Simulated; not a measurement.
## Simulated STM of V(110)-(2x2)-In surface alloy

Aim: Tersoff-Hamann images and vacuum spectra of V(110)-(2x2)-In surface alloy.

Method: plane-wave DFT, PBE-D3(BJ), built-in PAW, in the first sound run; inputs show where later runs differ.

Report form: the programs' logs are mostly left out.

**1. Set-up**

The cell holds 16 atoms: 15 V and 1 In. Its edges and angles: a = 5.231 Å, b = 5.231 Å, c = 23.706 Å, α = 90.0°, β = 90.0°, γ = 70.5°. Vacuum lies along c.

**2. Relaxing the slab**

The structure is relaxed first, because levels and dipoles at a surface follow the positions of the outer atoms.

Contents of input.yaml:

```yaml
crystal:
  lattice:
    - [5.2307934389, 0.0, 0.0]
    - [1.743597813, 4.9316393488, 0.0]
    - [0.0, 0.0, 23.7063874376]
  atoms:
    - { symbol: V, position: [0.0, 0.0, 0.3585531546] }
    - { symbol: V, position: [0.0, 0.5, 0.3585531546] }
    - { symbol: V, position: [0.5, 0.0, 0.3585531546] }
    - { symbol: V, position: [0.5, 0.5, 0.3585531546] }
    - { symbol: V, position: [0.25, 0.25, 0.4486327791] }
    - { symbol: V, position: [0.25, 0.75, 0.4486327791] }
    - { symbol: V, position: [0.75, 0.25, 0.4486327791] }
    - { symbol: V, position: [0.75, 0.75, 0.4486327791] }
    - { symbol: V, position: [0.0, 0.0, 0.5387124037] }
    - { symbol: V, position: [0.0, 0.5, 0.5387124037] }
    - { symbol: V, position: [0.5, 0.0, 0.5387124037] }
    - { symbol: V, position: [0.5, 0.5, 0.5387124037] }
    - { symbol: V, position: [0.25, 0.25, 0.6287920282] }
    - { symbol: V, position: [0.25, 0.75, 0.6287920282] }
    - { symbol: V, position: [0.75, 0.25, 0.6287920282] }
    - { symbol: In, position: [0.75, 0.75, 0.6414468454] }
kpoints:
  mp_grid: { grid: [6, 6, 1] }
hamiltonian:
  xc: pbe
  dispersion: d3bj
scf:
  occupations: { method: fermi_dirac, width: 0.1 }
  convergence: { dr2_threshold: 1.0e-08 }
efield:
  axis: 3
  dipole_correction: true
  ramp_position: 0.97
  ramp_width: 0.06
relax:
  f_tol: 0.015
  max_steps: 90
  constraints: [{ sites: [0, 1, 2, 3, 4, 5, 6, 7] }]
output:
  write_potential: true
  write_density: true
  volumetric_format: npy
```

The run is started by

```
dft run input.yaml --threads 4 --pin off --max-ram 6144MiB --backend cpu --events-out ev --progress --plain --runs-dir out
```

Run time: 5.3 min. Hardware: 4 threads of Arm Neoverse N1, shared host; peak memory 2 GiB.

This run has no spin polarisation, although V can carry a moment.

The steps of the relaxation:

```
step  energy less that of the first step (eV)  largest force component (eV/Å)
   1                                   0.0000                          1.3555
   2                                  -0.5346                          0.9138
   3                                  -0.7465                          0.2155
   4                                  -0.7576                          0.0547
   5                                  -0.7581                          0.0265
   6                                  -0.7583                          0.0017
```

The run keeps the 4 symmetry operations that it works with, so distortions that break them were not tested.

The atoms that moved most (Å):

```
atom      dx      dy      dz  length
 V14   0.000   0.000  -0.418   0.418
 V15   0.000   0.000  -0.418   0.418
 V13   0.000   0.000  -0.180   0.180
  V9   0.025   0.018  -0.140   0.143
 V12  -0.025  -0.018  -0.140   0.143
In16   0.000   0.000   0.130   0.130
 V10   0.010  -0.014  -0.084   0.086
 V11  -0.010   0.014  -0.084   0.086
```

This step gave:

- energy at zero smearing: -49284.6064 eV
- work function, upper face: 4.452 eV
- work function, lower face: 4.807 eV
- dipole along the normal: 0.05064 e·Å
- step between the vacuum levels: -0.3552 eV

The relaxation took 6 steps and lowered the energy by 0.76 eV; the largest force on the free atoms ends at 0.0017 eV/Å.

The work function of the upper face is 4.45 eV.

**3. Band densities for the images**

This step: plane-wave DFT, PBE-D3(BJ), built-in PAW; Tersoff-Hamann images.

In the Tersoff-Hamann model the current follows the density of the states between the Fermi level and the bias, at the tip's place. That density is a faint tail, so the mesh is dense, empty bands are added and converged tightly, and narrow windows give the spectrum.

Contents of input.yaml:

```yaml
crystal:
  lattice:
    - [5.2307934389, 0.0, 0.0]
    - [1.743597813, 4.9316393488, 0.0]
    - [0.0, 0.0, 23.7063874376]
  atoms:
    - { symbol: V, position: [0.0, 0.0, 0.3585531546] }
    - { symbol: V, position: [0.0, 0.5, 0.3585531546] }
    - { symbol: V, position: [0.5, 0.0, 0.3585531546] }
    - { symbol: V, position: [0.5, 0.5, 0.3585531546] }
    - { symbol: V, position: [0.25, 0.25, 0.4486327791] }
    - { symbol: V, position: [0.25, 0.75, 0.4486327791] }
    - { symbol: V, position: [0.75, 0.25, 0.4486327791] }
    - { symbol: V, position: [0.75, 0.75, 0.4486327791] }
    - { symbol: V, position: [0.0035994782, 0.0035994782, 0.5328118098] }
    - { symbol: V, position: [0.0027843672, 0.4972156328, 0.5351760568] }
    - { symbol: V, position: [0.4972156328, 0.0027843672, 0.5351760568] }
    - { symbol: V, position: [0.4964005218, 0.4964005218, 0.5328118098] }
    - { symbol: V, position: [0.25, 0.25, 0.6212177064] }
    - { symbol: V, position: [0.25, 0.75, 0.6111640013] }
    - { symbol: V, position: [0.75, 0.25, 0.6111640013] }
    - { symbol: In, position: [0.75, 0.75, 0.6469323602] }
kpoints:
  mp_grid: { grid: [12, 12, 1] }
hamiltonian:
  xc: pbe
  dispersion: d3bj
scf:
  occupations: { method: fermi_dirac, width: 0.05 }
  convergence: { dr2_threshold: 1.0e-09 }
  n_extra_bands: 31
efield:
  axis: 3
  dipole_correction: true
  ramp_position: 0.97
  ramp_width: 0.06
output:
  band_densities:
    - { e_range: [-0.1, 0] }
    - { e_range: [-0.5, 0] }
    - { e_range: [-1.0, 0] }
    - { e_range: [0, 0.1] }
    - { e_range: [0, 0.5] }
    - { e_range: [0, 1.0] }
    - { e_range: [-2.0, -1.8] }
    - { e_range: [-1.8, -1.6] }
    - { e_range: [-1.6, -1.4] }
    - { e_range: [-1.4, -1.2] }
    - { e_range: [-1.2, -1.0] }
    - { e_range: [-1.0, -0.8] }
    - { e_range: [-0.8, -0.6] }
    - { e_range: [-0.6, -0.4] }
    - { e_range: [-0.4, -0.2] }
    - { e_range: [-0.2, 0.0] }
    - { e_range: [0.0, 0.2] }
    - { e_range: [0.2, 0.4] }
    - { e_range: [0.4, 0.6] }
    - { e_range: [0.6, 0.8] }
    - { e_range: [0.8, 1.0] }
    - { e_range: [1.0, 1.2] }
    - { e_range: [1.2, 1.4] }
    - { e_range: [1.4, 1.6] }
    - { e_range: [1.6, 1.8] }
    - { e_range: [1.8, 2.0] }
  band_residual_tolerance: 0.0001
  dos: { projected: true, e_range: [-5, 4] }
  write_potential: true
  write_density: true
  volumetric_format: npy
```

It took 9.8 min on 4 threads; peak memory 4.5 GiB.

Numbers from this step:

```
energy at zero smearing        : -49284.6224 eV
work function, upper face      : 4.451 eV
work function, lower face      : 4.854 eV
dipole along the normal        : 0.05744 e·Å
decay constant at -0.1 V       : 1.173 Å⁻¹
decay constant at -0.5 V       : 1.173 Å⁻¹
decay constant at -1 V         : 1.187 Å⁻¹
decay constant at +0.1 V       : 1.164 Å⁻¹
decay constant at +0.5 V       : 1.105 Å⁻¹
decay constant at +1 V         : 1.082 Å⁻¹
step between the vacuum levels : -0.4029 eV
```

Tip height over the top atom over a1 and a2. Constant current at the density 1.684e-05 e/Å^3, sample bias +0.5 V.

Values in Å, 12 rows by 16 columns, each cell a mean:
```
3.991 3.982 3.977 3.976 3.979 3.986 3.995 4.007 4.020 4.031 4.038 4.040 4.037 4.029 4.017 4.004
4.001 3.987 3.977 3.972 3.973 3.980 3.991 4.006 4.023 4.038 4.048 4.054 4.053 4.046 4.034 4.019
4.013 3.996 3.982 3.972 3.970 3.974 3.984 3.999 4.019 4.036 4.050 4.059 4.061 4.058 4.048 4.033
4.019 4.002 3.987 3.976 3.971 3.972 3.980 3.992 4.010 4.027 4.042 4.053 4.058 4.057 4.050 4.037
4.019 4.006 3.993 3.984 3.977 3.975 3.977 3.984 3.996 4.009 4.023 4.034 4.042 4.044 4.041 4.033
4.014 4.004 3.995 3.988 3.982 3.979 3.979 3.980 3.987 3.995 4.005 4.014 4.022 4.026 4.026 4.022
4.002 3.998 3.994 3.990 3.987 3.984 3.982 3.980 3.980 3.981 3.985 3.990 3.996 4.001 4.004 4.005
3.993 3.993 3.991 3.990 3.988 3.986 3.985 3.983 3.979 3.976 3.975 3.976 3.979 3.984 3.988 3.992
3.985 3.987 3.988 3.988 3.988 3.988 3.988 3.986 3.983 3.978 3.974 3.970 3.970 3.971 3.976 3.980
3.981 3.984 3.986 3.987 3.988 3.989 3.990 3.991 3.989 3.986 3.982 3.977 3.973 3.972 3.974 3.976
3.979 3.981 3.983 3.985 3.988 3.990 3.994 3.997 4.000 4.001 3.999 3.996 3.990 3.985 3.981 3.979
3.982 3.980 3.980 3.982 3.985 3.990 3.996 4.003 4.011 4.015 4.017 4.016 4.010 4.003 3.995 3.988
```
Columns: a1 from 0 to 0.944; rows upwards: a2 from 0 to 0.944.

Tip height over the top atom over a1 and a2. Constant current at the density 2.954e-04 e/Å^3, sample bias -0.5 V.

Values in Å, 12 rows by 16 columns, each cell a mean:
```
2.53 2.49 2.46 2.44 2.44 2.45 2.47 2.50 2.53 2.56 2.57 2.59 2.59 2.59 2.58 2.56
2.54 2.50 2.46 2.43 2.42 2.44 2.47 2.51 2.55 2.58 2.60 2.61 2.62 2.61 2.60 2.58
2.55 2.50 2.46 2.42 2.41 2.43 2.46 2.51 2.56 2.59 2.61 2.62 2.63 2.62 2.61 2.59
2.55 2.51 2.47 2.43 2.42 2.43 2.46 2.51 2.55 2.59 2.61 2.62 2.62 2.62 2.60 2.58
2.53 2.50 2.47 2.45 2.43 2.44 2.47 2.50 2.54 2.57 2.59 2.60 2.60 2.59 2.58 2.56
2.51 2.49 2.47 2.45 2.44 2.45 2.47 2.49 2.52 2.54 2.55 2.56 2.56 2.56 2.55 2.53
2.48 2.47 2.45 2.44 2.44 2.45 2.46 2.47 2.48 2.49 2.50 2.50 2.50 2.50 2.50 2.49
2.46 2.45 2.44 2.43 2.43 2.43 2.44 2.45 2.46 2.46 2.45 2.45 2.45 2.45 2.46 2.46
2.44 2.44 2.43 2.42 2.42 2.42 2.43 2.44 2.44 2.44 2.43 2.42 2.41 2.42 2.43 2.44
2.45 2.45 2.44 2.43 2.42 2.43 2.44 2.44 2.45 2.45 2.44 2.43 2.43 2.43 2.44 2.45
2.48 2.47 2.45 2.44 2.44 2.44 2.45 2.46 2.48 2.49 2.49 2.49 2.49 2.48 2.48 2.48
2.50 2.48 2.46 2.45 2.44 2.45 2.46 2.48 2.50 2.52 2.53 2.54 2.54 2.54 2.53 2.52
```
Columns: a1 from 0 to 0.944; rows upwards: a2 from 0 to 0.944.

Tip height over the top atom over a1 and a2. Constant current at the density 9.328e-06 e/Å^3, sample bias -0.5 V.

Ten even steps from '0' (3.960 Å) to '9' (4.043 Å):
```
654322234566788887
764332334667899998
764332345678999998
764332345789999998
754323346789999998
654323346789999987
643323346789999876
543222345678888766
432222345667777665
322111234556665544
221001123444444433
210000112333333332
210000011223332222
211000001222223332
321100001223333333
432110012233444444
543211122344556665
654322223456677776
```
Columns: a1 from 0 to 0.944; rows upwards: a2 from 0 to 0.944.

Tip height over the top atom over a1 and a2. Constant current at the density 7.716e-04 e/Å^3, sample bias -1 V.

Ten even steps from '_' (2.37 Å) to '@' (2.69 Å):
```
--::........::--==++**########**++==
==--..____..::--==**##%%%%%%%%%%##++
++--::______..--==**##%%@@@@@@%%%%**
++==::______..::==**##%%@@@@@@@@%%##
**==::..______::==++##%%@@@@@@@@%%##
**==--..______::--++**%%%%@@@@@@%%##
**==--::..____..--==++##%%%%%%%%%%##
++==--::........::--==++**########**
++==--::........::----==++++******++
==--::::..........::::----==========
--::::..................::::::------
::::..................______....::::
........____..........__________....
........____............__________..
................::::::::....______..
..............::::--------::::::....
::..........::::--============----::
--::........::--==++++******++++==--
```
Columns: a1 from 0 to 0.944; rows upwards: a2 from 0 to 0.944.

Density over a1 and a2. Constant height 4 Å over the top atom, sample bias +0.1 V.

Ten even steps from '_' (1.22 × 1e-6 e/Å³) to '@' (2.26 × 1e-6 e/Å³):
```
@@@@%%##**++========++**##%%%%@@@@@@
@@@@%%%%##****++++++****##%%%%@@@@@@
@@@@@@%%%%######****######%%%%@@@@@@
%%%%%%%%%%%%%%%%%%%%%%%%%%%%%%%%%%%%
%%%%%%%%%%%%%%%%%%%%%%%%%%%%%%%%%%%%
****######%%%%@@@@@@@@@@@@%%%%######
++++++****##%%%%@@@@@@@@@@%%%%##****
========++**##%%@@@@@@@@@@%%%%##**++
----::--==++**##%%@@@@@@@@%%%%**++==
--::....::--==**##%%@@@@@@%%%%**++==
::....__..::--==**##%%%%@@%%%%##++==
--..________..--==**##%%%%%%%%##**==
==::..________::--++**##%%%%%%##**++
++--::________..::==++**##%%%%%%##**
**==--..________..--==**##%%%%%%%%##
##**==--::..__....::==++##%%%%@@%%%%
%%##**==--::....::--==++**%%%%@@@@@@
@@%%##**++==--::----==++**%%%%@@@@@@
```
Columns: a1 from 0 to 0.944; rows upwards: a2 from 0 to 0.944.

The local density of states 4 A over the top atom by energy, zero at the Fermi level; values in e/(Å³ eV):

```csv
energy (eV),mean over the cell,over In (atom 16),over V (atom 13)
-1.90,7.3e-6,1.9e-5,2.4e-6
-1.70,7.6e-6,1.6e-5,4.7e-6
-1.50,4.5e-6,1.1e-5,2.2e-6
-1.30,2.7e-5,5.3e-5,1.4e-5
-1.10,3.5e-5,5.6e-5,2.4e-5
-0.90,2.0e-5,3.6e-5,1.4e-5
-0.70,2.9e-5,4.0e-5,2.6e-5
-0.50,3.3e-5,3.4e-5,3.2e-5
-0.30,1.7e-5,2.0e-5,1.4e-5
-0.10,2.0e-5,2.1e-5,1.9e-5
-0.05,2.1e-5,2.3e-5,1.7e-5
0.05,1.9e-5,2.1e-5,1.2e-5
0.10,2.6e-5,3.4e-5,1.8e-5
0.30,4.4e-5,5.1e-5,4.7e-5
0.50,2.8e-5,2.7e-5,3.8e-5
0.70,3.6e-5,2.9e-5,3.8e-5
0.90,4.1e-5,3.7e-5,4.3e-5
1.10,3.2e-5,3.9e-5,2.9e-5
1.30,4.7e-5,5.6e-5,5.1e-5
1.50,4.4e-5,5.5e-5,5.5e-5
1.70,5.9e-5,8.3e-5,7.5e-5
1.90,1.1e-4,1.8e-4,1.1e-4
```

States from 0 to 0.1 eV. Table of planar mean of the window's density by height over the top atom:

```
height over the top atom (Å)  planar mean of the window's density (e/Å³)
                        1.50                                      4.8e-4
                        1.75                                      2.9e-4
                        2.00                                      1.7e-4
                        2.25                                      1.0e-4
                        2.50                                      5.8e-5
                        2.75                                      3.3e-5
                        3.00                                      1.9e-5
                        3.25                                      1.1e-5
                        3.50                                      6.0e-6
                        3.75                                      3.4e-6
                        4.00                                      1.9e-6
                        4.25                                      1.1e-6
                        4.50                                      5.8e-7
                        4.75                                      3.2e-7
                        5.00                                      1.8e-7
                        5.25                                      9.9e-8
                        5.50                                      5.5e-8
                        5.75                                      3.0e-8
                        6.00                                      1.7e-8
                        6.25                                      9.2e-9
                        6.50                                      5.1e-9
                        6.75                                      2.8e-9
```

Projected DOS per atom over height of the atomic layer and energy from the Fermi level. Layers: V4 V4 V4 V3 In from below.

Ten even steps from '0' (0.03 states/eV) to '9' (2.96 states/eV), each cell a mean:
```
86581
63350
62351
32250
32241
53242
64351
95573
75593
67652
34542
22231
33342
34421
24422
13311
11111
00000
00001
00000
00000
00000
```
Columns: height of the atomic layer (Å) from 8.5 to 15.3 (not evenly spaced); rows upwards: energy from the Fermi level (eV) from -4.97 to 2.03.

Band density in the ca plane at fractional y = 0.750, with atoms of V and In within 0.2 Å of it.

Values in units of 1e-2 Å⁻³, 8 rows by 16 columns, each cell a mean:
```
0.3 0.7 0.4 1.2 0.8 0.6 0.4 0.2 0.2 0.2 0.0 0.0 0.0 0.0 0.0 0.0
0.3 0.4 0.6 6.6 2.6 0.5 0.3 0.1 0.3 0.1 0.0 0.0 0.0 0.0 0.0 0.0
0.3 0.5 0.6 4.5 1.9 0.5 0.3 0.1 0.2 0.1 0.0 0.0 0.0 0.0 0.0 0.0
0.4 0.8 0.4 0.7 0.6 0.6 0.4 0.2 0.3 0.2 0.0 0.0 0.0 0.0 0.0 0.0
0.4 0.7 0.4 1.1 0.6 0.4 0.5 0.9 0.5 0.1 0.0 0.0 0.0 0.0 0.0 0.0
0.4 0.5 0.6 4.7 1.8 0.3 0.5 6.7 1.3 0.1 0.0 0.0 0.0 0.0 0.0 0.0
0.4 0.6 0.5 3.4 1.3 0.3 0.5 4.4 1.0 0.1 0.0 0.0 0.0 0.0 0.0 0.0
0.4 0.8 0.4 0.7 0.5 0.4 0.5 0.5 0.4 0.1 0.0 0.0 0.0 0.0 0.0 0.0
```
Columns run along c (16.0 Å, from fractional 0.30 to 0.97 of the cell), rows up along a (5.2 Å). Atoms in or near the plane, at fractional coordinates: V at (0.45, 0.25), V at (0.45, 0.75), V at (0.61, 0.25), In at (0.65, 0.75).

Band density in the ca plane at fractional y = 0.750, with atoms of V and In within 0.2 Å of it.

Values in Å⁻³, 8 rows by 16 columns, each cell a mean:
```
0.03 0.05 0.03 0.07 0.04 0.03 0.02 0.01 0.02 0.01 0.00 0.00 0.00 0.00 0.00 0.00
0.03 0.03 0.03 0.34 0.13 0.03 0.02 0.00 0.02 0.01 0.00 0.00 0.00 0.00 0.00 0.00
0.03 0.03 0.03 0.24 0.10 0.03 0.02 0.01 0.02 0.01 0.00 0.00 0.00 0.00 0.00 0.00
0.03 0.05 0.02 0.04 0.04 0.03 0.02 0.02 0.02 0.01 0.00 0.00 0.00 0.00 0.00 0.00
0.03 0.05 0.02 0.07 0.04 0.03 0.03 0.05 0.03 0.01 0.00 0.00 0.00 0.00 0.00 0.00
0.03 0.03 0.03 0.29 0.11 0.02 0.04 0.40 0.09 0.01 0.00 0.00 0.00 0.00 0.00 0.00
0.03 0.04 0.03 0.21 0.08 0.02 0.04 0.27 0.07 0.01 0.00 0.00 0.00 0.00 0.00 0.00
0.03 0.05 0.02 0.04 0.04 0.03 0.03 0.03 0.03 0.01 0.00 0.00 0.00 0.00 0.00 0.00
```
Columns run along c (16.0 Å, from fractional 0.30 to 0.97 of the cell), rows up along a (5.2 Å). Atoms in or near the plane, at fractional coordinates: V at (0.45, 0.25), V at (0.45, 0.75), V at (0.61, 0.25), In at (0.65, 0.75).

Band density in the ca plane at fractional y = 0.750, with atoms of V and In within 0.2 Å of it.

Values in units of 1e-1 Å⁻³, 8 rows by 16 columns, each cell a mean:
```
0.5 0.9 0.6 1.4 1.0 0.8 0.5 0.3 0.3 0.2 0.0 0.0 0.0 0.0 0.0 0.0
0.5 0.6 0.6 6.8 2.6 0.7 0.4 0.1 0.5 0.2 0.1 0.0 0.0 0.0 0.0 0.0
0.5 0.6 0.6 4.8 2.0 0.7 0.4 0.1 0.4 0.2 0.0 0.0 0.0 0.0 0.0 0.0
0.5 1.0 0.6 0.9 0.8 0.8 0.6 0.4 0.4 0.2 0.0 0.0 0.0 0.0 0.0 0.0
0.5 0.9 0.6 1.4 1.0 0.7 0.9 1.4 0.8 0.2 0.0 0.0 0.0 0.0 0.0 0.0
0.5 0.6 0.7 6.7 2.6 0.6 1.1 9.4 2.1 0.1 0.0 0.0 0.0 0.0 0.0 0.0
0.5 0.6 0.6 4.8 2.0 0.6 1.1 6.4 1.7 0.1 0.0 0.0 0.0 0.0 0.0 0.0
0.5 1.0 0.6 0.9 0.9 0.8 0.8 0.8 0.6 0.2 0.0 0.0 0.0 0.0 0.0 0.0
```
Columns run along c (16.0 Å, from fractional 0.30 to 0.97 of the cell), rows up along a (5.2 Å). Atoms in or near the plane, at fractional coordinates: V at (0.45, 0.25), V at (0.45, 0.75), V at (0.61, 0.25), In at (0.65, 0.75).

By hand: a state at energy E under a flat barrier decays with κ = 0.512 √(barrier in eV) Å⁻¹. For the window at +0.1 V the mean barrier is 4.45 − (+0.05) = 4.40 eV, so κ = 1.07 Å⁻¹ for states at the zone centre; the fit gives 1.16 Å⁻¹. It is larger, as for states with momentum along the surface, which decay faster.

Over the biases and setpoints the corrugation runs from 0.043 to 0.40 Å.

(Continued in part 2 of 2.)

[Logs are printed without paths, hosts, clocks, repeated set-up lines and the standing remarks that a program may print on its own settings, such as how far it seeks lower states.]

[Hosts, paths, dates, database ids (printed as entryN), source tags and the programs' standing remarks are cut or masked in the printed files.]
